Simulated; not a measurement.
Two G0W0 runs on RuIBr (1T monolayer (Janus)).

The cell holds 3 atoms: 1 Ru, 1 Br and 1 I. Its edges and angles: a = 3.905 Å, b = 3.905 Å, c = 28.700 Å, α = 90.0°, β = 90.0°, γ = 120.0°. Vacuum lies along c.

```xyz
3
Lattice="3.9048 0.0000 0.0000 -1.9524 3.3817 0.0000 0.0000 0.0000 28.7000" Properties=species:S:1:pos:R:3
Ru    0.0000    0.0000   14.3263
Br    0.0000    2.2545   15.7127
I     1.9524    1.1272   12.9873
```

The structure was relaxed with PBE. The runs that relaxed it are not among those shown. Spin-orbit coupling is left out unless a run names it. PAW set soft_2, made with PBE.

The first (start PBE, 3×3×1 mesh, 234 empty bands, screening to 42 eV; 8 threads of Arm Neoverse V1, shared host) gave, on its mesh: starting gap 1.37 eV, G0W0 gap 2.26 eV, mean of 1 + 4πα/V (set by the cell height) 2.34, 15 s.

The second changes mesh from 3×3×1 to 9×9×1. What does it give?

It gave: starting gap 1.15 eV, G0W0 gap 2.03 eV, mean of 1 + 4πα/V (set by the cell height) 2.47, 2.6 min. The G0W0 gap moves by −0.23 eV, −0.22 eV from the start and −0.02 eV from the correction. Σc changes by −0.30 eV at the valence top and +0.37 eV at the conduction bottom, and Σx − Vxc between them by −0.68 eV.

Limits: not at the basis limit; coarse mesh for a sheet; no spin polarisation; d states lean on the start; no spin-orbit coupling.

[Paths, hosts, dates, memory and timing lines, banners, echoed tables and standing remarks are left out of the program output.]

[Logs are printed without paths, hosts, clocks, repeated set-up lines and the standing remarks that a program may print on its own settings, such as how far it seeks lower states.]

[Runs of the session that timed out or met a known fault of the program may be left out.]

[Cells called generated may have been cut or substituted from an entry of the Crystallography Open Database or the Materials Project.]

[Hosts, paths, dates, database ids (printed as entryN), source tags and the programs' standing remarks are cut or masked in the printed files.]
